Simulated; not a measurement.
# Scatterers in a linear Tc chain, part 2 of 4

Which defect blocks the current most, and in which spin?

DFT PBE, plane waves, PAW; relaxation of a chain's period (the session's first sound run).

So far. Step 2 (Relaxation of atoms and period): The cell's length comes to 2.169 Å with no moment. That is -21 % against the start, more than a small adjustment.

## Step 3: Bands of the perfect wire

This step: DFT PBE, plane waves, PAW; channels and complex bands of a perfect chain.

At the relaxed period the Bloch states of the perfect chain are found at each energy: those that move forward count the open channels, and those that decay describe how a disturbance dies away inside the wire itself. An energy step of 0.035 eV is under the 0.039 eV that the program asks for its thermal average at 300 K.

input.yaml reads:

```yaml
crystal:
  lattice:
    - [7.5, 0.0, 0.0]
    - [0.0, 7.5, 0.0]
    - [0.0, 0.0, 2.1685796437]
  atoms:
    - { symbol: Tc, position: [0.5, 0.5, 0.0] }
kpoints:
  mp_grid: { grid: [1, 1, 37] }
scf:
  occupations: { method: fermi_dirac, width: 0.05 }
hamiltonian:
  xc: pbe
output:
  transmission:
    e_range: [-2, 2]
    de: 0.035
    kmesh: [1, 1]
    reduced_basis: true
    leads: [[0, 0]]
```

Run with:

```console
dft run input.yaml --threads 4 --pin off --max-ram 8192MiB --backend cpu --events-out ev --progress --plain --runs-dir out
```

Numbers of over 12 decimals in the logs are rounded to 6 here.

What it wrote:

```text
[...]
Crystal: 1 atoms, lattice volume = 121.983 Å³
Basis set: ecut = 500 eV, 3055 PW (Γ)
Bands: 12, of which v1, the nominal top of the filled ones, is band 8 counted from 1 (7 counted from 0)
Symmetry: 16 space group operations
[...]
k-points: 19 of 37
[...]
SCF iter   1: F=—  HF=-5394.716612 eV  |F-HF|=—  |Δ(HF+E_count)|=         —  Δρ=3.47e-2  dr2=3.22e0  ethr=3.10e-3  ⟨swp⟩=6.4  Hψ=1413  notcnv=0
[...]
SCF iter   7: F=-5393.765598 eV  HF=-5393.765598 eV  |F-HF|=2.54e-8  |Δ(HF+E_count)|=   1.70e-8  Δρ=5.17e-6  dr2=1.44e-8  ethr=6.67e-10  ⟨swp⟩=5.0  Hψ=974  notcnv=0
SCF 1 converged in 7 iterations: F = -5393.765598 eV  dr2 = 1.44e-8
[...]
transmission: 3 of 18 steps passed
transmission: 6 of 18 steps passed
[...]
transmission: 18 of 18 steps passed
SCF converged after 7 iterations
Free energy (F): -5393.765598 eV
[...]
Internal energy: -5393.753084 eV  (E = F + TS)
E sigma→0 (E₀):  -5393.759341 eV
Entropy (-TS):   -0.012514 eV (-12.514 meV/atom)
Fermi energy:    -1.571271 eV
[...]
--- Band table (eV; the first three rows and the last of 19) ---
  k-point 0: bands = [... 4 lower, -6.9420, -3.0420, -2.9385, -2.9257, 0.9439, 0.9439, 2.4224, 2.4224]
  k-point 1: bands = [... 4 lower, -6.8671, -3.0196, -2.9257, -2.9130, 0.8763, 0.8763, 2.4248, 2.4248]
  k-point 2: bands = [... 4 lower, -6.6445, -2.9522, -2.8875, -2.8750, 0.6716, 0.6716, 2.4460, 2.4460]
  k-point 18: bands = [... 4 lower, -5.7364, -5.7364, -0.7759, -0.7749, 1.2025, 5.0674, 8.9094, 8.9094]
--- Transmission ---
  basis      : 593 plane waves across, 3 finite elements along
  points     : 1, standing for a mesh of 1 x 1
  filling    : by the input's occupations and mesh, since the crystals that have channels conduct as metals do. If one of these is a semiconductor, that mesh has misplaced its level
  energies   : 115 from -2.000000 to 1.990000 eV about the Fermi level, 0.035000 eV apart; the leads are filled to 0.000000 eV, and channels, transmission and decay are at -0.005000 eV
  crystal 0  : Tc1, at the sites [0, 0], period 2.1686 Å: whole cells are its period
    offset         : up to 0.0000 Å between an atom of the period and one for which it stands
    filled         : 21.0 meV under the level at which it is neutral
    channels       : 6.000000e0 a spin
    conductance    : 8.2646e14 S/m² at 300 K; may be off by some 0.0 % by where its bands' edges are placed, 0.0 % from the distance to neutral
```

Elapsed: 7.5 s, on 4 threads of Arm Neoverse V2, shared host; peak memory 0.45 GiB.

This step gave:

```
energy at zero smearing                                  : -5393.7593 eV
channels at the energy nearest the Fermi level, one spin : 6
conductance of the lead as this run defines it           : 6.000 G₀
band gap                                                 : 0 eV
```

Table of open channels of the lead, one spin by energy, zero at the Fermi level:

| energy (eV) | open channels of the lead, one spin |
| --- | --- |
| -2.00 | 3 |
| -1.90 | 3 |
| -1.79 | 3 |
| -1.69 | 3 |
| -1.58 | 3 |
| -1.48 | 3 |
| -1.37 | 4 |
| -1.23 | 6 |
| -1.12 | 6 |
| -1.02 | 6 |
| -0.92 | 6 |
| -0.81 | 6 |
| -0.70 | 6 |
| -0.60 | 6 |
| -0.49 | 6 |
| -0.39 | 6 |
| -0.28 | 6 |
| -0.18 | 6 |
| -0.07 | 6 |
| -0.01 | 6 |
| 0.07 | 6 |
| 0.17 | 6 |
| 0.28 | 6 |
| 0.38 | 6 |
| 0.48 | 6 |
| 0.59 | 6 |
| 0.69 | 6 |
| 0.80 | 6 |
| 0.91 | 4 |
| 1.01 | 4 |
| 1.11 | 4 |
| 1.22 | 4 |
| 1.36 | 4 |
| 1.47 | 4 |
| 1.57 | 4 |
| 1.68 | 4 |
| 1.78 | 4 |
| 1.89 | 4 |
| 1.99 | 4 |

The slowest values at each energy, most degenerate partners merged, listed up to 1.5 1/Å. The Im kz of the slowest decaying states by energy, zero at the Fermi level:

| energy (eV) | decay 1 (Å⁻¹) | decay 2 (Å⁻¹) | decay 3 (Å⁻¹) | decay 4 (Å⁻¹) |
| --- | --- | --- | --- | --- |
| -2.0000 | 0.384 | 0.536 | 0.542 | 1.24 |
| -1.7550 | 0.280 | 0.423 | 0.431 | 1.21 |
| -1.5100 | 0.104 | 0.260 | 0.272 | 1.18 |
| -1.2650 | 1.16 | 1.24 | 1.38 | - |
| -0.9850 | 1.12 | 1.21 | 1.35 | - |
| -0.7400 | 1.09 | 1.19 | 1.33 | 1.49 |
| -0.4950 | 1.06 | 1.16 | 1.30 | 1.47 |
| -0.2500 | 1.03 | 1.13 | 1.27 | 1.45 |
| -0.0050 | 0.999 | 1.10 | 1.25 | 1.43 |
| 0.2400 | 0.966 | 1.07 | 1.22 | 1.40 |
| 0.4850 | 0.931 | 1.04 | 1.19 | 1.38 |
| 0.7650 | 0.890 | 1.00 | 1.16 | 1.35 |
| 1.0100 | 0.250 | 0.250 | 0.852 | 0.969 |
| 1.2550 | 0.359 | 0.359 | 0.812 | 0.935 |
| 1.5000 | 0.435 | 0.435 | 0.770 | 0.899 |
| 1.7450 | 0.493 | 0.493 | 0.725 | 0.862 |

By hand: the program gives 8.2646 × 10^14 S/m² over the cell's cross-section of 56.25 Å² = 5.625 × 10^-19 m², so one cell conducts 4.649 × 10^-4 S. Divided by G0 = 2e²/h = 7.748 × 10^-5 S this is 6.00 G0, a resistance of 2.15 kΩ.

At the computed energy nearest the Fermi level there are 6 channels a spin, and the thermal average gives 6.00 G₀.

## Step 4: Relaxing the junction, 14 atoms, spin collinear, defect CO placed at the side, top site

This step: DFT PBE, plane waves, PAW; relaxation of a junction in a chain, ends held.

System of this step: linear Tc chain, CO placed at the side, top site. The cell holds 14 atoms: 12 Tc, 1 C and 1 O. Cell: a = 7.500 Å, b = 7.500 Å, c = 26.023 Å, α = 90.0°, β = 90.0°, γ = 90.0°. Regions: held atoms, 7 atoms (7 Tc); free atoms, 7 atoms (5 Tc, 1 C and 1 O). Vacuum lies along a and b. The structure's axis is c.

7 atoms at the defect are free to relax, while 7 stay where the perfect chain has them, so that the ends still repeat as a lead.

input.yaml reads:

```yaml
crystal:
  lattice:
    - [7.5, 0.0, 0.0]
    - [0.0, 7.5, 0.0]
    - [0.0, 0.0, 26.0229557244]
  atoms:
    - { symbol: Tc, position: [0.5, 0.5, 0.0] }
    - { symbol: Tc, position: [0.5, 0.5, 0.083333333] }
    - { symbol: Tc, position: [0.5, 0.5, 0.166666667] }
    - { symbol: Tc, position: [0.5, 0.5, 0.25] }
    - { symbol: Tc, position: [0.5, 0.5, 0.333333333] }
    - { symbol: Tc, position: [0.5, 0.5, 0.416666667] }
    - { symbol: Tc, position: [0.5, 0.5, 0.5] }
    - { symbol: Tc, position: [0.5, 0.5, 0.583333333] }
    - { symbol: Tc, position: [0.5, 0.5, 0.666666667] }
    - { symbol: Tc, position: [0.5, 0.5, 0.75] }
    - { symbol: Tc, position: [0.5, 0.5, 0.833333333] }
    - { symbol: Tc, position: [0.5, 0.5, 0.916666667] }
    - { symbol: C, position: [0.5, 0.788413333, 0.5] }
    - { symbol: O, position: [0.5, 0.941746667, 0.5], spin: 0.3 }
magnetization:
  spin_polarized: true
kpoints:
  mp_grid: { grid: [1, 1, 3] }
scf:
  occupations: { method: fermi_dirac, width: 0.05 }
hamiltonian:
  xc: pbe
relax:
  constraints: [{ sites: [0, 1, 2, 3, 9, 10, 11] }]
  f_tol: 0.03
  max_steps: 40
```

What it wrote:

```text
[...]
Crystal: 14 atoms, lattice volume = 1463.791 Å³
Basis set: ecut = 500 eV, 37295 PW (Γ), exchange–correlation on 120×120×384 points (8 copies of the dense FFT grid, shifted against one another)
Bands: 115, of which v1, the nominal top of the filled ones, is band 95 counted from 1 (94 counted from 0)
Symmetry: 4 space group operations
[...]
k-points: 2 of 3
[...]
Starting moments: Σ|m| = 0.3 μB on 1 of 14 sites
[...]
SCF iter   1: F=—  HF=-65551.971396 eV  |F-HF|=—  |Δ(HF+E_count)|=         —  Δρ=1.91e-2 (↑1.86e-2 ↓1.91e-2)  dr2=4.36e1  dr2_m=4.93e-2  M=0.020 μB ∫|m|=0.101 μB  β_m=0.30  ethr=3.10e-3  ⟨swp⟩=5.5  Hψ=1732  notcnv=0
[...]
SCF iter  42: F=-65543.898779 eV  HF=-65543.898782 eV  |F-HF|=2.71e-6  |Δ(HF+E_count)|=   3.89e-6  Δρ=1.16e-5 (↑1.16e-5 ↓9.29e-6)  dr2=4.08e-6  dr2_m=5.41e-7  M=-1.793 μB ∫|m|=16.270 μB  ethr=1.04e-9  ⟨swp⟩=1.5  Hψ=1478  notcnv=0
at 16 of the mixer's solves, the last at iteration 33, it left a direction of its history that read negative out of its fit and stepped the other way along it
SCF 1 converged in 42 iterations: F = -65543.898779 eV  dr2 = 4.08e-6
[...]
relax step   1: F+E_penalty+E_count = -65543.89877899 eV  Δ(F+E_penalty+E_count) = +0.000e0 eV  max|allowed force component| = 3.325e0 eV/Å  Δτ_max = 0.0000 Å  (42 SCF iters, dr2 threshold 2.25e-5 eV, accepted)
[...]
Starting moments: Σ|m| = 0.3 μB on 1 of 14 sites; this step starts from the density that it was given
[...]
SCF iter   9: F=-65544.606036 eV  HF=-65544.606043 eV  |F-HF|=6.87e-6  |Δ(HF+E_count)|=   1.38e-5  Δρ=1.61e-5 (↑1.50e-5 ↓1.61e-5)  dr2=1.42e-5  dr2_m=5.13e-7  M=-2.146 μB ∫|m|=16.216 μB  ethr=5.26e-8  ⟨swp⟩=3.0  Hψ=1589  notcnv=0
SCF 2 converged in 9 iterations: F = -65544.606036 eV  dr2 = 1.42e-5
[...]
relax step   2: F+E_penalty+E_count = -65544.60603612 eV  Δ(F+E_penalty+E_count) = -7.073e-1 eV  max|allowed force component| = 1.851e0 eV/Å  Δτ_max = 0.1561 Å  (9 SCF iters, dr2 threshold 1.00e-4 eV, accepted)
SCF iter   1: F=—  HF=-65544.650779 eV  |F-HF|=—  |Δ(HF+E_count)|=         —  Δρ=2.06e-3 (↑2.03e-3 ↓2.06e-3)  dr2=1.92e-1  dr2_m=2.66e-2  M=-2.187 μB ∫|m|=16.134 μB  β_m=0.30  ethr=8.37e-4  ⟨swp⟩=4.0  Hψ=933  notcnv=0
[...]
SCF iter   8: F=-65544.649606 eV  HF=-65544.649635 eV  |F-HF|=2.88e-5  |Δ(HF+E_count)|=   1.60e-5  Δρ=1.86e-5 (↑1.78e-5 ↓1.86e-5)  dr2=3.34e-5  dr2_m=7.37e-7  M=-2.192 μB ∫|m|=16.075 μB  ethr=5.26e-8  ⟨swp⟩=3.0  Hψ=1511  notcnv=0
SCF 3 converged in 8 iterations: F = -65544.649606 eV  dr2 = 3.34e-5
relax step   3: F+E_penalty+E_count = -65544.64960619 eV  Δ(F+E_penalty+E_count) = -4.357e-2 eV  max|allowed force component| = 2.086e-1 eV/Å  Δτ_max = 0.0553 Å  (8 SCF iters, dr2 threshold 1.00e-4 eV, accepted)
[... from here on, the SCF cycles and remarks between the steps are left out ...]
relax step   4: F+E_penalty+E_count = -65544.65735466 eV  Δ(F+E_penalty+E_count) = -7.748e-3 eV  max|allowed force component| = 1.488e-1 eV/Å  Δτ_max = 0.0314 Å  (9 SCF iters, dr2 threshold 2.72e-6 eV, accepted)
relax step   5: F+E_penalty+E_count = -65544.74759840 eV  Δ(F+E_penalty+E_count) = -9.024e-2 eV  max|allowed force component| = 9.685e-1 eV/Å  Δτ_max = 0.1952 Å  (12 SCF iters, dr2 threshold 1.38e-6 eV, accepted)
relax step   6: F+E_penalty+E_count = -65544.94874880 eV  Δ(F+E_penalty+E_count) = -2.012e-1 eV  max|allowed force component| = 6.444e-1 eV/Å  Δτ_max = 0.1954 Å  (10 SCF iters, dr2 threshold 1.00e-4 eV, accepted)
relax step   7: F+E_penalty+E_count = -65545.17406044 eV  Δ(F+E_penalty+E_count) = -2.253e-1 eV  max|allowed force component| = 5.837e-1 eV/Å  Δτ_max = 0.1952 Å  (10 SCF iters, dr2 threshold 1.00e-4 eV, accepted)
relax step   8: F+E_penalty+E_count = -65545.43136505 eV  Δ(F+E_penalty+E_count) = -2.573e-1 eV  max|allowed force component| = 4.395e-1 eV/Å  Δτ_max = 0.1950 Å  (7 SCF iters, dr2 threshold 1.00e-4 eV, accepted)
relax step   9: F+E_penalty+E_count = -65545.67670552 eV  Δ(F+E_penalty+E_count) = -2.453e-1 eV  max|allowed force component| = 7.327e-1 eV/Å  Δτ_max = 0.2000 Å  (9 SCF iters, dr2 threshold 1.00e-4 eV, accepted)
relax step  10: F+E_penalty+E_count = -65545.89863839 eV  Δ(F+E_penalty+E_count) = -2.219e-1 eV  max|allowed force component| = 9.274e-1 eV/Å  Δτ_max = 0.1952 Å  (10 SCF iters, dr2 threshold 1.00e-4 eV, accepted)
relax step  11: F+E_penalty+E_count = -65546.16473635 eV  Δ(F+E_penalty+E_count) = -2.661e-1 eV  max|allowed force component| = 8.921e-1 eV/Å  Δτ_max = 0.1925 Å  (8 SCF iters, dr2 threshold 1.00e-4 eV, accepted)
relax step  12: F+E_penalty+E_count = -65546.36845313 eV  Δ(F+E_penalty+E_count) = -2.037e-1 eV  max|allowed force component| = 7.865e-1 eV/Å  Δτ_max = 0.1941 Å  (10 SCF iters, dr2 threshold 1.00e-4 eV, accepted)
relax step  13: F+E_penalty+E_count = -65546.51889291 eV  Δ(F+E_penalty+E_count) = -1.504e-1 eV  max|allowed force component| = 7.092e-1 eV/Å  Δτ_max = 0.1943 Å  (10 SCF iters, dr2 threshold 1.00e-4 eV, accepted)
relax step  14: F+E_penalty+E_count = -65546.63867229 eV  Δ(F+E_penalty+E_count) = -1.198e-1 eV  max|allowed force component| = 3.969e-1 eV/Å  Δτ_max = 0.1941 Å  (10 SCF iters, dr2 threshold 1.00e-4 eV, accepted)
relax step  15: F+E_penalty+E_count = -65546.75003393 eV  Δ(F+E_penalty+E_count) = -1.114e-1 eV  max|allowed force component| = 5.395e-1 eV/Å  Δτ_max = 0.1927 Å  (13 SCF iters, dr2 threshold 4.93e-5 eV, accepted)
relax step  16: F+E_penalty+E_count = -65546.81061389 eV  Δ(F+E_penalty+E_count) = -6.058e-2 eV  max|allowed force component| = 1.072e0 eV/Å  Δτ_max = 0.1941 Å  (11 SCF iters, dr2 threshold 9.12e-5 eV, accepted)
relax step  17: F+E_penalty+E_count = -65546.85109100 eV  Δ(F+E_penalty+E_count) = -4.048e-2 eV  max|allowed force component| = 4.460e-1 eV/Å  Δτ_max = 0.0846 Å  (9 SCF iters, dr2 threshold 1.00e-4 eV, accepted)
relax step  18: F+E_penalty+E_count = -65546.89495618 eV  Δ(F+E_penalty+E_count) = -4.387e-2 eV  max|allowed force component| = 1.863e-1 eV/Å  Δτ_max = 0.2000 Å  (11 SCF iters, dr2 threshold 3.45e-5 eV, accepted)
relax step  19: F+E_penalty+E_count = -65546.92072023 eV  Δ(F+E_penalty+E_count) = -2.576e-2 eV  max|allowed force component| = 5.917e-2 eV/Å  Δτ_max = 0.2000 Å  (12 SCF iters, dr2 threshold 6.01e-6 eV, accepted)
relax step  20: F+E_penalty+E_count = -65546.92891756 eV  Δ(F+E_penalty+E_count) = -8.197e-3 eV  max|allowed force component| = 3.788e-1 eV/Å  Δτ_max = 0.1951 Å  (18 SCF iters, accepted)
relax step  21: F+E_penalty+E_count = -65546.93324954 eV  Δ(F+E_penalty+E_count) = -4.332e-3 eV  max|allowed force component| = 2.054e-1 eV/Å  Δτ_max = 0.0599 Å  (11 SCF iters, dr2 threshold 1.45e-5 eV, accepted)
relax step  22: F+E_penalty+E_count = -65546.93366810 eV  Δ(F+E_penalty+E_count) = -4.186e-4 eV  max|allowed force component| = 1.308e-2 eV/Å  Δτ_max = 0.0076 Å  (8 SCF iters, dr2 threshold 1.24e-5 eV, accepted)
[...]
SCF iter   9: F=-65546.933681 eV  HF=-65546.933681 eV  |F-HF|=2.56e-8  |Δ(HF+E_count)|=   4.51e-8  Δρ=1.26e-6 (↑1.26e-6 ↓1.13e-6)  dr2=4.06e-8  dr2_m=1.37e-8  M=-2.634 μB ∫|m|=12.368 μB  ethr=5.26e-11  ⟨swp⟩=2.0  Hψ=1479  notcnv=0
SCF 23 converged in 9 iterations: F = -65546.933681 eV  dr2 = 4.06e-8
relax step  23: F+E_penalty+E_count = -65546.93368081 eV  Δ(F+E_penalty+E_count) = -1.271e-5 eV  max|allowed force component| = 9.794e-3 eV/Å  Δτ_max = 0.0000 Å  (9 SCF iters, accepted)
NSCF: frozen V_eff on 2 k-points
the band table was solved once a step of the walk had ended and its energy, with any forces and stress, was formed, with the checks that follow a solve (1888 applications of the Hamiltonian). They found nothing against the state; the energy, forces and stress were not computed again (output.eigenvalues in the input reference)
an SCF from ferrimagnetic starting moments (-1.29, 2.00, 2.00, -1.64, 0.00, 0.00, -2.00, 0.00, 0.00, -1.64, 2.00, 2.00, 0.00, 0.30 Bohr magnetons, atom by atom) was not made, so that it is not known whether that order lies lower: the deck asks for what bars it, or types moments that do (magnetization.spin_polarized, in the input reference, names some of the keys), or the run goes by scf.lower_state_search: light, the default, which as a rule tries one only behind a close that has lost an order of both signs, or on which an open d or half-filled 4f shell of a PAW file has lost a moment that was set nearer to Hund's than to what is left; [rest of the remark cut]
SCF converged after 9 iterations
Magnetization: -2.6341 μB (93.6829 up, 96.3171 down)
Absolute magnetization: 12.3810 μB (∫|ρ↑−ρ↓|, with the PAW one-centre terms)
[...]
Per-site moments (μB) at R_I (Å): [(-1.141032, 0.894539), (0.686340, 0.894539), (0.378231, 0.894539), (-1.465667, 0.894539), (0.202674, 0.829747), (-0.168421, 0.829747), (0.250730, 0.749111), (-0.168421, 0.829747), (0.202674, 0.829747), (-1.465667, 0.894539), (0.378231, 0.894539), (0.686340, 0.894539), (-0.00718714, 0.494170), (-0.013603, 0.494170)]
Free energy (F): -65546.933681 eV
[...]
Internal energy: -65546.781015 eV  (E = F + TS)
E sigma→0 (E₀):  -65546.857348 eV
Entropy (-TS):   -0.152666 eV (-10.905 meV/atom)
Fermi energy:    -1.088015 eV
[...]
--- Forces (eV/Å), atoms counted from 1 ---
  atom   1  Tc     0.00000000     0.00406657     0.00000000
  atom   2  Tc     0.00000000     0.00187046    -0.01134704
  atom   3  Tc     0.00000000    -0.05057936     1.94741368
  atom   4  Tc     0.00000000     0.04407186    -0.23715867
  atom   5  Tc     0.00000000     0.00240490     0.00051348
  atom   6  Tc     0.00000000    -0.00221955     0.00636460
  atom   7  Tc     0.00000000     0.00979415     0.00000000
  atom   8  Tc     0.00000000    -0.00221955    -0.00636460
  atom   9  Tc     0.00000000     0.00240490    -0.00051348
  atom  10  Tc     0.00000000     0.04407186     0.23715867
  atom  11  Tc     0.00000000    -0.05057936    -1.94741368
  atom  12  Tc     0.00000000     0.00187046     0.01134704
  atom  13  C      0.00000000    -0.00833178     0.00000000
  atom  14  O      0.00000000     0.00361643     0.00000000
  max |Σ_I F_I| component: 2.42e-4 eV/Å
--- Band table (eV) ---
  k-point 0 ↑: bands = [... 91 lower, -1.3013, -1.2191, -0.9974, -0.9750, -0.8348, -0.7906, -0.6525, -0.5275, ... 16 higher]
  k-point 1 ↑: bands = [... 91 lower, -1.3016, -1.2725, -1.2168, -0.9403, -0.8732, -0.7349, -0.5437, -0.5188, ... 16 higher]
  k-point 0 ↓: bands = [... 91 lower, -1.3484, -1.3338, -1.1690, -1.1485, -1.1385, -1.0705, -0.9241, -0.8934, ... 16 higher]
  k-point 1 ↓: bands = [... 91 lower, -1.3586, -1.3271, -1.3155, -1.1901, -1.1682, -1.1449, -0.9935, -0.7591, ... 16 higher]
--- Relaxed structure (23 steps of the walk, 23 accepted, 0 SCFs on fresh bases) ---
  F+E_penalty+E_count = -65546.93368081 eV   max|allowed force component| = 9.794e-3 eV/Å
  atoms:
    - { symbol: Tc, position: [0.5, 0.5, 0.0] }
    - { symbol: Tc, position: [0.5, 0.5, 0.083333] }
    - { symbol: Tc, position: [0.5, 0.5, 0.166666667] }
    - { symbol: Tc, position: [0.5, 0.5, 0.250000] }
    - { symbol: Tc, position: [0.5, 0.401096, 0.351412] }
    - { symbol: Tc, position: [0.5, 0.587873, 0.406885] }
    - { symbol: Tc, position: [0.5, 0.486069, 0.500000] }
    - { symbol: Tc, position: [0.5, 0.587873, 0.593115] }
    - { symbol: Tc, position: [0.5, 0.401096, 0.648588] }
    - { symbol: Tc, position: [0.5, 0.5, 0.75] }
    - { symbol: Tc, position: [0.5, 0.5, 0.833333] }
    - { symbol: Tc, position: [0.5, 0.5, 0.916667] }
    - { symbol: C, position: [0.5, 0.728206, 0.500000] }
    - { symbol: O, position: [0.5, 0.887938, 0.500000] }
```

Wall time 15 min (4 threads); peak memory 4 GiB.

Step by step (22 of 23):

| step | energy less that of the first step (eV) | largest force component (eV/Å) |
| --- | --- | --- |
| 1 | 0.0000 | 3.3254 |
| 2 | -0.7073 | 1.8513 |
| 3 | -0.7508 | 0.2086 |
| 4 | -0.7586 | 0.1488 |
| 5 | -0.8488 | 0.9685 |
| 6 | -1.0500 | 0.6444 |
| 7 | -1.2753 | 0.5837 |
| 8 | -1.5326 | 0.4395 |
| 9 | -1.7779 | 0.7327 |
| 10 | -1.9999 | 0.9274 |
| 11 | -2.2660 | 0.8921 |
| 13 | -2.6201 | 0.7092 |
| 14 | -2.7399 | 0.3969 |
| 15 | -2.8513 | 0.5395 |
| 16 | -2.9118 | 1.0718 |
| 17 | -2.9523 | 0.4460 |
| 18 | -2.9962 | 0.1863 |
| 19 | -3.0219 | 0.0592 |
| 20 | -3.0301 | 0.3788 |
| 21 | -3.0345 | 0.2054 |
| 22 | -3.0349 | 0.0131 |
| 23 | -3.0349 | 0.0098 |

The run keeps the 4 symmetry operations that it works with, so distortions that break them were not tested.

The atoms that moved most (Å):

| atom | dx | dy | dz | length |
| --- | --- | --- | --- | --- |
| Tc9 | 0.000 | -0.742 | -0.470 | 0.878 |
| Tc5 | 0.000 | -0.742 | 0.470 | 0.878 |
| Tc6 | 0.000 | 0.659 | -0.255 | 0.707 |
| Tc8 | 0.000 | 0.659 | 0.255 | 0.707 |
| C13 | 0.000 | -0.452 | 0.000 | 0.452 |
| O14 | 0.000 | -0.404 | 0.000 | 0.404 |
| Tc7 | 0.000 | -0.104 | 0.000 | 0.104 |

Numbers from this step:

```
energy at zero smearing : -65546.8573 eV
total moment            : -2.634 μB
absolute moment         : 12.38 μB
```

Site moment by atom:

| atom | site moment (μB) |
| --- | --- |
| Tc1 | -1.14 |
| Tc2 | 0.69 |
| Tc3 | 0.38 |
| Tc4 | -1.47 |
| Tc5 | 0.20 |
| Tc6 | -0.17 |
| Tc7 | 0.25 |
| Tc8 | -0.17 |
| Tc9 | 0.20 |
| Tc10 | -1.47 |
| Tc11 | 0.38 |
| Tc12 | 0.69 |
| C13 | -0.01 |
| O14 | -0.01 |

The largest force component on a free atom ends at 0.010 eV/Å, under the limit of 0.03. C ends nearest to O at 1.20 Å, Tc at 1.82 Å, Tc at 2.64 Å and Tc at 2.64 Å. 4 atoms of the wire itself, hydrogen apart, moved by over 0.45 Å, up to 0.88 Å.

(Continued in part 3 of 4.)

[Logs are printed without paths, hosts, clocks, repeated set-up lines and the standing remarks that a program may print on its own settings, such as how far it seeks lower states.]

[Hosts, paths, dates, database ids (printed as entryN), source tags and the programs' standing remarks are cut or masked in the printed files.]
